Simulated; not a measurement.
# The substitutional impurity Sn_Ga in GaN (F-43m) at charge −1

How does the lattice of GaN (F-43m) respond to Sn_Ga at charge −1, and which states lie at the filling edge? The model is a cell of 54 host atoms with 1 Ga taken out and 1 Sn put in.

Method: plane-wave PAW DFT, r2SCAN; relaxation and single points of a defect supercell at fixed charge in a uniform background.

## 1. The structure

The cell holds 54 atoms: 26 Ga, 27 N and 1 Sn. Cell: a = 9.542 Å, b = 9.542 Å, c = 9.542 Å, α = 60.0°, β = 60.0°, γ = 60.0°. It derives from GaN (space group F-43m). Nearest the centre at fractional (0.333, 0.667, 0.667): Sn35 at 0.00 Å, N30 at 1.95 Å, N18 at 1.95 Å, N34 at 1.95 Å, N36 at 1.95 Å, Ga33 at 3.18 Å, Ga51 at 3.18 Å, Ga29 at 3.18 Å. The cell carries charge −1.

Coordinates:

```xyz
54
Lattice="0.0000 6.7473 6.7473 6.7473 0.0000 6.7473 6.7473 6.7473 0.0000" Properties=species:S:1:pos:R:3 pbc="T T T"
Ga    0.0000    0.0000    0.0000
N     1.1245    1.1245    1.1245
Ga    2.2491    2.2491    0.0000
N     3.3736    3.3736    1.1245
Ga    4.4982    4.4982    0.0000
N     5.6227    5.6227    1.1245
Ga    2.2491    0.0000    2.2491
N     3.3736    1.1245    3.3736
Ga    4.4982    2.2491    2.2491
N     5.6227    3.3736    3.3736
Ga    6.7473    4.4982    2.2491
N     7.8718    5.6227    3.3736
Ga    4.4982    0.0000    4.4982
N     5.6227    1.1245    5.6227
Ga    6.7473    2.2491    4.4982
N     7.8718    3.3736    5.6227
Ga    8.9964    4.4982    4.4982
N    10.1209    5.6227    5.6227
Ga    0.0000    2.2491    2.2491
N     1.1245    3.3736    3.3736
Ga    2.2491    4.4982    2.2491
N     3.3736    5.6227    3.3736
Ga    4.4982    6.7473    2.2491
N     5.6227    7.8718    3.3736
Ga    2.2491    2.2491    4.4982
N     3.3736    3.3736    5.6227
Ga    4.4982    4.4982    4.4982
N     5.6227    5.6227    5.6227
Ga    6.7473    6.7473    4.4982
N     7.8718    7.8718    5.6227
Ga    4.4982    2.2491    6.7473
N     5.6227    3.3736    7.8718
Ga    6.7473    4.4982    6.7473
N     7.8718    5.6227    7.8718
Sn    8.9964    6.7473    6.7473
N    10.1209    7.8718    7.8718
Ga    0.0000    4.4982    4.4982
N     1.1245    5.6227    5.6227
Ga    2.2491    6.7473    4.4982
N     3.3736    7.8718    5.6227
Ga    4.4982    8.9964    4.4982
N     5.6227   10.1209    5.6227
Ga    2.2491    4.4982    6.7473
N     3.3736    5.6227    7.8718
Ga    4.4982    6.7473    6.7473
N     5.6227    7.8718    7.8718
Ga    6.7473    8.9964    6.7473
N     7.8718   10.1209    7.8718
Ga    4.4982    4.4982    8.9964
N     5.6227    5.6227   10.1209
Ga    6.7473    6.7473    8.9964
N     7.8718    7.8718   10.1209
Ga    8.9964    8.9964    8.9964
N    10.1209   10.1209   10.1209
```

The host's dielectric constants go in as inputs: 6.00 for the electrons alone, 10.56 with the ions, computed on the host (DFPT, PBEsol, on the r2SCAN cell), and a cell off the functional's own equilibrium shifts the ionic part.

The cell's shortest repeat is 9.5 Å.

The total moment is held at 2 μB.

## 2. Geometry, r2SCAN

Each atom starts 0.05 Å or so off its site in a random direction: a symmetric start keeps its symmetry, and would miss off-centre moves and Jahn–Teller distortions. Forces are taken on a 2×2×2 shifted mesh. The cell holds 1 electron more than the neutral one, with a uniform background that keeps it neutral on the whole. The moment is locked at 2 μB to get this spin state; other moments, where tried, are runs of their own.

qm1_M2.relax/input.yaml

```yaml
crystal:
  lattice:
    - [0.0, 2.24909694, 2.24909694]
    - [2.24909694, 0.0, 2.24909694]
    - [2.24909694, 2.24909694, 0.0]
  atoms:
    - { symbol: Ga, position: [0.0, 0.0, 0.0] }
    - { symbol: "N", position: [0.25, 0.25, 0.25] }
  supercell: [3, 3, 3]
  defects: [{ substitution: { at: 34, symbol: Sn } }]
total_charge: -1
basis:
  ecutwfc: 500
  xc_grid: 2
hamiltonian:
  xc: r2scan
  pseudopotentials: { kind: paw, paw: { folder: soft_1 } }
kpoints:
  mp_grid: { grid: [2, 2, 2], shift: [0.5, 0.5, 0.5] }
magnetization:
  spin_polarized: true
  initial_magnetization: 2
  spin_locking: { lock_magnetization: hard }
scf:
  occupations: { method: fixed }
  max_iter: 60
output:
  forces: true
  charged_corrections: { epsilon: 6.0, static_epsilon: 10.56 }
relax:
  f_tol: 0.02
  max_steps: 80
  random_displacement: { amplitude: 0.05, seed: 4356 }
checkpoint:
  write: "../qm1_M2.relax.run"
  compress: false
  write_wavefunctions: true
  write_every: 100000
```

Run with:

```console
> dft run input.yaml --threads 4 --pin off --max-ram 7536MiB --backend cpu --events-out ev --progress --plain --runs-dir out
```

Numbers of over 12 decimals in the logs are rounded to 6 here.

The log of the run:

```text
[... repeated set-up lines and file paths are left out, and long positions are rounded to six places ...]
Warning: This run holds its total moment fixed (magnetization.spin_locking.lock_magnetization: hard) and mixes its density by anderson or broyden (scf.mixing.algorithm, typed or taken by auto). [...]
Engine: dft, aarch64-unknown-linux-gnu
Pseudopotentials: kind: paw
Pseudopotential: Ga, paw, valence charge 13, recommended cutoff 500 eV (meta_gga), soft_1/Ga.paw
Pseudopotential: N, paw, valence charge 5, recommended cutoff 500 eV (meta_gga), soft_1/N.paw
Pseudopotential: Sn, paw, valence charge 14, recommended cutoff 500 eV (meta_gga), soft_1/Sn.paw
Functional definition: r2SCAN
  parameter k0 = 0.174
  parameter k1 = 0.065
  parameter a1 = 4.9479
  exchange = r2scan_x(k0 = k0, k1 = k1, a1 = a1)
  correlation = r2scan_c
Crystal: 54 atoms, lattice volume = 614.353 Å³
Basis set: ecut = 500 eV, 15593 PW (Γ), exchange–correlation on 144×144×144 points (8 copies of the dense FFT grid, shifted against one another)
Bands: 299, of which v1, the nominal top of the filled ones, is band 244 counted from 1 (243 counted from 0)
Symmetry: 1 space group operations
k-points: 4 of 8 (time reversal used)
Non-local potential: Ga, projectors of the file, l = 0: 2, l = 1: 2, l = 2: 3, l = 3: 1
Non-local potential: N, projectors of the file, l = 0: 2, l = 1: 2, l = 2: 1
Non-local potential: Sn, projectors of the file, l = 0: 2, l = 1: 2, l = 2: 2, l = 3: 1
PAW form: soft (Blöchl's): semilocal exchange-correlation on the pseudo side does not see the compensation charge
PAW frozen core: Ga, regenerated for the run's functional (the file was generated under x = pbe(κ = 0.804, μ = 0.219515), c = pbe(β = 0.066725))
PAW frozen core: N, regenerated for the run's functional (the file was generated under x = pbe(κ = 0.804, μ = 0.219515), c = pbe(β = 0.066725))
PAW frozen core: Sn, regenerated for the run's functional (the file was generated under x = pbe(κ = 0.804, μ = 0.219515), c = pbe(β = 0.066725))
PAW one-centre angular grid: Ga, 590 points (default); XC on 160 Gauss nodes
PAW one-centre angular grid: N, 302 points (default); XC on 160 Gauss nodes
PAW one-centre angular grid: Sn, 590 points (default); XC on 160 Gauss nodes
Initial density: superposition of atomic densities (chi_scale 0.1, normalization cell, long waves kept (reshape's long-wave potential 0.04 eV rms))
Starting moments: Σ|m| = 2 μB on 54 of 54 sites
Initial wavefunctions: pseudopotential atomic-orbital guess
Functional: x = r2scan, c = r2scan; τ floored in thin density (d = 2e-4 eV/Å³)
SCF iter   1: F=—  HF=-115003.321195 eV  |F-HF|=—  |Δ(HF+E_count)|=         —  Δρ=5.70e-2 (↑5.31e-2 ↓5.70e-2)  dr2=6.60e1  dr2_τ=2.04e0  dr2_m=1.00e-1  M=2.000 μB ∫|m|=2.065 μB  β_m=1.20  ethr=3.10e-3  ⟨swp⟩=4.2  Hψ=6495  notcnv=0  defer=400
preconditioner: auto → Resta (q_TF=auto, 2.626 Å⁻¹)  ε∞=4.4  [insulator: Δε(μ)=0.186 eV  Ē_g=17.876 eV  n_scr=168 (ndim 8)  ℏωp=33.1 eV  f_vac=0.000  ε∞_Penn≈4.4]
spin=Collinear: Resta preconditioning applied to the charge; magnetization (m = ρ↑ − ρ↓) channel mixes plain (no charge-response kernel on spin).
SCF iter   2: F=—  HF=-114992.853087 eV  |F-HF|=—  |Δ(HF+E_count)|=    1.05e1  Δρ=3.51e-2 (↑3.51e-2 ↓3.41e-2)  dr2=2.28e1  dr2_τ=1.00e-1  dr2_m=4.23e-3  M=2.000 μB ∫|m|=2.121 μB  β_m=1.20  ethr=3.10e-3  ⟨swp⟩=2.0  Hψ=3906  notcnv=0  defer=404  κ⁻¹=1.0e0(r=1)
SCF iter   3: F=—  HF=-114991.409334 eV  |F-HF|=—  |Δ(HF+E_count)|=    1.44e0  Δρ=1.70e-2 (↑1.66e-2 ↓1.70e-2)  dr2=3.53e0  dr2_τ=2.28e-2  dr2_m=5.80e-3  M=2.000 μB ∫|m|=2.060 μB  β_m=1.20  ethr=3.10e-3  ⟨swp⟩=2.0  Hψ=3912  notcnv=0  defer=415  κ⁻¹=7.7e-2(r=2)
SCF iter   4: F=—  HF=-114991.565868 eV  |F-HF|=—  |Δ(HF+E_count)|=   1.57e-1  Δρ=9.93e-3 (↑9.93e-3 ↓9.64e-3)  dr2=1.21e0  dr2_τ=1.18e-2  dr2_m=4.36e-4  M=2.000 μB ∫|m|=2.037 μB  β_m=1.20  ethr=7.24e-4  ⟨swp⟩=2.0  Hψ=2648  notcnv=0  defer=413  κ⁻¹=1.0e-2(r=3)
SCF iter   5: F=—  HF=-114991.512220 eV  |F-HF|=—  |Δ(HF+E_count)|=   5.36e-2  Δρ=2.11e-3 (↑2.11e-3 ↓1.88e-3)  dr2=4.86e-2  dr2_τ=6.23e-4  dr2_m=1.56e-3  M=2.000 μB ∫|m|=2.042 μB  β_m=1.20  ethr=2.48e-4  ⟨swp⟩=2.6  Hψ=2998  notcnv=0  defer=422  κ⁻¹=4.3e-4(r=4)
SCF iter   6: F=—  HF=-114991.541724 eV  |F-HF|=—  |Δ(HF+E_count)|=   2.95e-2  Δρ=1.55e-3 (↑1.32e-3 ↓1.55e-3)  dr2=2.47e-2  dr2_τ=1.51e-4  dr2_m=2.35e-4  M=2.000 μB ∫|m|=2.047 μB  β_m=1.20  ethr=9.96e-6  ⟨swp⟩=3.0  Hψ=3928  notcnv=0  defer=424  κ⁻¹=2.4e-4(r=5)
SCF iter   7: F=—  HF=-114991.561441 eV  |F-HF|=—  |Δ(HF+E_count)|=   1.97e-2  Δρ=6.54e-4 (↑6.54e-4 ↓6.10e-4)  dr2=4.46e-3  dr2_τ=4.66e-5  dr2_m=2.13e-4  M=2.000 μB ∫|m|=2.051 μB  β_m=1.20  ethr=5.06e-6  ⟨swp⟩=2.5  Hψ=3900  notcnv=0  defer=424  κ⁻¹=6.7e-5(r=6)
SCF iter   8: F=—  HF=-114991.563658 eV  |F-HF|=—  |Δ(HF+E_count)|=   2.22e-3  Δρ=2.22e-4 (↑2.22e-4 ↓1.97e-4)  dr2=6.51e-4  dr2_τ=5.24e-6  dr2_m=1.84e-5  M=2.000 μB ∫|m|=2.047 μB  β_m=1.20  ethr=9.15e-7  ⟨swp⟩=2.0  Hψ=4320  notcnv=0  defer=424  κ⁻¹=1.3e-5(r=7)
SCF iter   9: F=—  HF=-114991.563772 eV  |F-HF|=—  |Δ(HF+E_count)|=   1.14e-4  Δρ=1.11e-4 (↑1.11e-4 ↓1.11e-4)  dr2=2.17e-4  dr2_τ=1.28e-6  dr2_m=8.30e-7  M=2.000 μB ∫|m|=2.046 μB  β_m=1.20  ethr=1.33e-7  ⟨swp⟩=2.0  Hψ=3942  notcnv=0  defer=424  κ⁻¹=3.9e-6(r=8)
SCF iter  10: F=—  HF=-114991.563896 eV  |F-HF|=—  |Δ(HF+E_count)|=   1.23e-4  Δρ=4.29e-5 (↑4.29e-5 ↓4.02e-5)  dr2=1.84e-5  dr2_τ=2.62e-7  dr2_m=7.56e-7  M=2.000 μB ∫|m|=2.046 μB  β_m=1.20  ethr=4.44e-8  ⟨swp⟩=2.1  Hψ=3944  notcnv=0  defer=424  κ⁻¹=1.4e-6(r=8)
SCF iter  11: F=—  HF=-114991.563939 eV  |F-HF|=—  |Δ(HF+E_count)|=   4.32e-5  Δρ=2.83e-5 (↑2.83e-5 ↓2.72e-5)  dr2=6.20e-6  dr2_τ=8.77e-8  dr2_m=8.62e-8  M=2.000 μB ∫|m|=2.046 μB  β_m=1.20  ethr=2.05e-9  ⟨swp⟩=3.6  Hψ=6575  notcnv=0  κ⁻¹=2.4e-6(r=8)
SCF iter  12: F=-114991.563968 eV  HF=-114991.563961 eV  |F-HF|=7.59e-6  |Δ(HF+E_count)|=   2.21e-5  Δρ=1.72e-5 (↑1.72e-5 ↓1.69e-5)  dr2=2.52e-6  dr2_τ=2.67e-8  dr2_m=1.82e-8  M=2.000 μB ∫|m|=2.046 μB  ethr=1.27e-9  ⟨swp⟩=3.1  Hψ=6308  notcnv=0
SCF 1 converged in 12 iterations: F = -114991.563968 eV  dr2 = 2.52e-6
  greatest PAW one-centre occupation: 0.994 electrons in one spin orbital (limit 2), on the Ga atom at site 36 (counted from 0), in its partial waves of l = 2
relax step   1: F+E_penalty+E_count = -114991.56396843 eV  Δ(F+E_penalty+E_count) = +0.000e0 eV  max|allowed force component| = 2.282e0 eV/Å  Δτ_max = 0.0000 Å  (12 SCF iters, dr2 threshold 1.00e-5 eV, accepted)
[... the SCF cycles and remarks between the steps are left out from here to the last step ...]
[...]
SCF iter   2: F=—  HF=-114993.493646 eV  |F-HF|=—  |Δ(HF+E_count)|=   2.35e-4  Δρ=9.20e-5 (↑9.20e-5 ↓8.34e-5)  dr2=1.03e-4  dr2_τ=3.84e-7  dr2_m=6.98e-7  M=2.000 μB ∫|m|=2.093 μB  β_m=1.20  ethr=3.89e-8  ⟨swp⟩=2.5  Hψ=4573  notcnv=0  defer=415  κ⁻¹=1.0e0(r=1)
SCF iter   3: F=—  HF=-114993.493643 eV  |F-HF|=—  |Δ(HF+E_count)|=   2.56e-6  Δρ=5.51e-5 (↑5.21e-5 ↓5.51e-5)  dr2=4.08e-5  dr2_τ=1.75e-7  dr2_m=5.35e-8  M=2.000 μB ∫|m|=2.093 μB  β_m=1.20  ethr=2.10e-8  ⟨swp⟩=2.0  Hψ=3922  notcnv=0  defer=403  κ⁻¹=6.7e-2(r=2)
SCF iter   4: F=—  HF=-114993.493601 eV  |F-HF|=—  |Δ(HF+E_count)|=   4.28e-5  Δρ=1.69e-5 (↑1.66e-5 ↓1.69e-5)  dr2=5.70e-6  dr2_τ=3.65e-8  dr2_m=1.03e-7  M=2.000 μB ∫|m|=2.093 μB  β_m=1.20  ethr=8.35e-9  ⟨swp⟩=2.0  Hψ=3941  notcnv=0  defer=403  κ⁻¹=6.1e-3(r=3)
SCF iter   5: F=—  HF=-114993.493602 eV  |F-HF|=—  |Δ(HF+E_count)|=   1.58e-6  Δρ=8.57e-6 (↑8.57e-6 ↓7.18e-6)  dr2=1.31e-6  dr2_τ=6.01e-9  dr2_m=2.50e-8  M=2.000 μB ∫|m|=2.093 μB  β_m=1.20  ethr=1.17e-9  ⟨swp⟩=2.0  Hψ=3941  notcnv=0  defer=403  κ⁻¹=2.0e-3(r=4)
SCF iter   6: F=—  HF=-114993.493603 eV  |F-HF|=—  |Δ(HF+E_count)|=   2.82e-7  Δρ=5.37e-6 (↑5.37e-6 ↓5.19e-6)  dr2=4.84e-7  dr2_τ=2.21e-9  dr2_m=7.42e-9  M=2.000 μB ∫|m|=2.093 μB  β_m=1.20  ethr=2.68e-10  ⟨swp⟩=2.2  Hψ=3862  notcnv=0  defer=403  κ⁻¹=5.6e-4(r=5)
SCF iter   7: F=—  HF=-114993.493603 eV  |F-HF|=—  |Δ(HF+E_count)|=   4.68e-8  Δρ=2.74e-6 (↑2.74e-6 ↓2.49e-6)  dr2=9.12e-8  dr2_τ=5.08e-10  dr2_m=1.47e-9  M=2.000 μB ∫|m|=2.093 μB  β_m=1.20  ethr=2.05e-11  ⟨swp⟩=2.6  Hψ=8282  notcnv=0  κ⁻¹=1.7e-4(r=6)
SCF iter   8: F=-114993.493603 eV  HF=-114993.493603 eV  |F-HF|=1.32e-8  |Δ(HF+E_count)|=   1.29e-8  Δρ=8.97e-7 (↑8.49e-7 ↓8.97e-7)  dr2=1.29e-8  dr2_τ=7.06e-11  dr2_m=1.53e-10  M=2.000 μB ∫|m|=2.093 μB  ethr=1.87e-11  ⟨swp⟩=3.6  Hψ=6333  notcnv=0
SCF 8 converged in 8 iterations: F = -114993.493603 eV  dr2 = 1.29e-8
relax step   8: F+E_penalty+E_count = -114993.49360259 eV  Δ(F+E_penalty+E_count) = -1.817e-4 eV  max|allowed force component| = 7.417e-3 eV/Å  Δτ_max = 0.0035 Å  (8 SCF iters, accepted)
NSCF: frozen V_eff on 4 k-points
the band table was solved once a step of the walk had ended and its energy, with any forces and stress, was formed, with the checks that follow a solve (9410 applications of the Hamiltonian). They found nothing against the state; [...]
iter 1 solved again at ethr=2.65e-12 eV; its pass at ethr=3.10e-3 eV (dr2=1.29e-8 eV) is discarded
SCF iter   1: F=—  HF=-114993.493603 eV  |F-HF|=—  |Δ(HF+E_count)|=         —  Δρ=8.97e-7 (↑8.50e-7 ↓8.97e-7)  dr2=1.30e-8  dr2_τ=7.05e-11  dr2_m=1.53e-10  M=2.000 μB ∫|m|=2.093 μB  β_m=1.20  ethr=2.65e-12  ⟨swp⟩=2.4  Hψ=8559  notcnv=0
SCF iter   2: F=-114993.493603 eV  HF=-114993.493603 eV  |F-HF|=7.83e-9  |Δ(HF+E_count)|=   7.54e-9  Δρ=6.51e-7 (↑6.51e-7 ↓6.39e-7)  dr2=7.62e-9  dr2_τ=3.52e-11  dr2_m=1.12e-11  M=2.000 μB ∫|m|=2.093 μB  ethr=2.65e-12  ⟨swp⟩=2.4  Hψ=4379  notcnv=0
SCF 9 converged in 2 iterations: F = -114993.493603 eV  dr2 = 7.62e-9
NSCF: frozen V_eff on 4 k-points
the band table was solved once a step of the walk had ended and its energy, with any forces and stress, was formed, with the checks that follow a solve (7162 applications of the Hamiltonian). They found nothing against the state; [...]
SCF converged after 2 iterations
Stability not checked: this state was not tested for a lower state beside it, because the mixer in use, unlike msr1, does not test its closes by its own steps (another_mixer; see scf.mixing.algorithm and scf.lower_state_search)
Magnetization: 2.0000 μB (245.0000 up, 243.0000 down)
Absolute magnetization: 2.0775 μB (∫|ρ↑−ρ↓|, with the PAW one-centre terms)
Spin contamination: 0.0048 ħ² per cell (⟨S²⟩ above its minimum at these occupations)
Per-site moments (μB) at R_I (Å): [(0.00376615, 0.802479), (0.010899, 0.804518), (0.0032808, 0.802761), [... 51 left out ...]
Free energy (F): -114993.493603 eV
Harris-Foulkes:  -114993.493603 eV  (|F-HF|=7.83e-9)
Internal energy: -114993.493603 eV  (E = F + TS)
E sigma→0 (E₀):  -114993.493603 eV
Fermi energy:    12.939425 (↑ 13.464679, ↓ 9.619308) eV
--- Per-component energies (eV) ---
  E_band       = -356.161499
  E_kinetic    = 6581.728367
  E_local      = -37615.491155  (includes V_loc(G=0)·N_el)
  E_nonlocal   = -1195.178489
  E_hartree    = 23802.413425
  E_xc         = -3202.619753
  E_vxc        = -3832.398917  (∫ρ·V_xc dr)
  E_paw        = -60202.836618  (= ΣΔE_a)
  E_vpaw       = -12109.807333  (= ΣTr[D̂ρ^β])
  E_aug_tail   = 0.000575  (compensation charges beyond the density's cutoff)
  E_vtau       = 210.158890  (kinetic-family band-sum trace: ∫τ·v_τ [+ j·A + Jᵃ·Aᵃ] dr)
  E_ewald      = -43144.467327
  E_core_change = -17.042627  (= ΣΔE_core)
  E_smearing   = -0.000000  (= −TS)
  E_closure    = -0.000000  (closes the sum)
  E_deformation_potential = -18.315397  (in the stress; not in F)
  Σ components = -114993.493603   (vs F -114993.493603, Δ=0.00e0)
--- Forces (eV/Å), atoms counted from 1 ---
  atom   1  Ga     0.00327175     0.00172593     0.00027249
  atom   2  N     -0.00010965    -0.00002671    -0.00045223
  [... 14 atoms left out ...]
  atom  17  Ga    -0.00399597    -0.00117992    -0.00158794
  atom  18  N      0.00198715    -0.00169229    -0.00318658
  [... 6 atoms left out ...]
  atom  25  Ga    -0.00136177     0.00239148     0.00107715
  [... 3 atoms left out ...]
  atom  29  Ga    -0.00371800     0.00092429     0.00107646
  atom  30  N     -0.00141676     0.00207741     0.00366831
  [... 2 atoms left out ...]
  atom  33  Ga    -0.00338997     0.00233273     0.00187911
  atom  34  N     -0.00181716     0.00422626     0.00306153
  atom  35  Sn    -0.00235313     0.00217381     0.00440616
  atom  36  N     -0.00742040     0.00133987     0.00034776
  [... 10 atoms left out ...]
  atom  47  Ga     0.00063450    -0.00155205     0.00086044
  [... 7 atoms left out ...]
  max |Σ_I F_I| component: 4.21e-3 eV/Å
--- Charged-cell corrections in eV (Makov–Payne, q = -1.000 e, ε = 10.560) ---
  F (periodic)     = -114993.493603  (uncorrected; the corrections below are reported, never added to it)
  E_corr1          = +0.231646  (monopole, q²α_M/2εL)
  F Makov-Payne    = -114993.261957  (F + E_corr1; no measured alignment; for a localised charge, not one spread in a band: unchecked)
  no potential alignment in this run, which stands beside a crystal: run the host's input off dft write-host-input, and read the two finished runs by dft place-levels (neither reads a slab, a wire or a sheet, whose cell leaves a vacuum)
--- Band table (eV; the first three rows and the last of 8) ---
  k-point 0 ↑: bands = ["-11.2530", "-11.2507", "-11.2300", "-11.0389", [... 291 left out ...] "19.2211", "19.7852", "19.7878", "20.1795"]
  k-point 1 ↑: bands = ["-11.2531", "-11.2506", "-11.2300", "-11.0389", [... 291 left out ...] "19.1191", "19.3903", "19.5409", "19.7338"]
  [... further k-points left out ...]
--- Relaxed structure (8 steps of the walk, 8 accepted, 0 SCFs on fresh bases) ---
  F+E_penalty+E_count = -114993.49360259 eV   max|allowed force component| = 7.417e-3 eV/Å
  atoms:
    - { symbol: Ga, position: [-0.001202, 0.000765, 0.000151] }
    - { symbol: N, position: [0.083677, 0.083482, 0.082881] }
    [... 14 atoms left out ...]
    - { symbol: Ga, position: [-0.000392, 0.666642, 0.666038] }
    - { symbol: N, position: [0.082389, 0.750445, 0.749836] }
    [... 6 atoms left out ...]
    - { symbol: Ga, position: [0.330565, 0.329461, 0.006041] }
    [... 3 atoms left out ...]
    - { symbol: Ga, position: [0.330516, 0.329344, 0.666645] }
    - { symbol: N, position: [0.417734, 0.392173, 0.761242] }
    [... 2 atoms left out ...]
    - { symbol: Ga, position: [0.330506, 0.667252, 0.328745] }
    - { symbol: N, position: [0.417724, 0.761835, 0.391600] }
    - { symbol: Sn, position: [0.355031, 0.660084, 0.659514] }
    - { symbol: N, position: [0.418172, 0.762601, 0.761992] }
    [... 10 atoms left out ...]
    - { symbol: Ga, position: [0.667183, 0.334317, 0.665753] }
    [... 7 atoms left out ...]
```

Wall time 18 min (4 threads of Arm Neoverse V2, shared host); peak memory 6.2 GiB; 66 min of CPU time.

Step by step:

| step | energy less that of the first step (eV) | largest force component (eV/Å) |
| --- | --- | --- |
| 1 | 0.0000 | 2.2820 |
| 2 | -1.4103 | 0.9925 |
| 3 | -1.8604 | 0.3430 |
| 4 | -1.9073 | 0.2040 |
| 5 | -1.9151 | 0.2558 |
| 6 | -1.9282 | 0.0677 |
| 7 | -1.9295 | 0.0231 |
| 8 | -1.9296 | 0.0074 |

The atoms that moved most (Å, from the sites as typed, ahead of the random displacement, the mean shift of all atoms taken out):

| atom | dx | dy | dz | length |
| --- | --- | --- | --- | --- |
| N36 | 0.166 | 0.094 | 0.094 | 0.213 |
| N30 | -0.090 | 0.086 | -0.159 | 0.202 |
| N34 | -0.090 | -0.159 | 0.086 | 0.202 |
| Sn35 | -0.093 | 0.101 | 0.101 | 0.171 |
| Ga31 | 0.046 | 0.028 | -0.016 | 0.057 |
| Ga23 | 0.047 | -0.016 | 0.028 | 0.057 |
| Ga33 | -0.027 | -0.047 | -0.016 | 0.057 |
| Ga29 | -0.027 | -0.016 | -0.047 | 0.057 |

The largest force component ends at 0.0074 eV/Å, within the tolerance of 0.02 eV/Å. The energy fell by 1.93 eV, counted from the randomly displaced start.

Neighbours of Sn35 at the end:

| atom | distance (Å) |
| --- | --- |
| N30 | 2.099 |
| N34 | 2.099 |
| N36 | 2.100 |
| N18 | 2.124 |
| Ga53 | 3.039 |
| Ga47 | 3.045 |
| Ga51 | 3.045 |
| Ga31 | 3.233 |
| Ga23 | 3.233 |
| Ga25 | 3.236 |
| Ga21 | 3.237 |
| Ga29 | 3.245 |
| Ga33 | 3.245 |

(Continued in part 2 of 2.)

[Logs are printed without paths, hosts, clocks, repeated set-up lines and the standing remarks that a program may print on its own settings, such as how far it seeks lower states.]

[Hosts, paths, dates, database ids (printed as entryN), source tags and the programs' standing remarks are cut or masked in the printed files.]

[A defect's name tells the site on which it was built; relaxed atoms can leave that site.]

[For some hosts the program warned that the k-mesh of the response run may be too coarse for force constants and the static dielectric constant; such warnings are not shown here.]
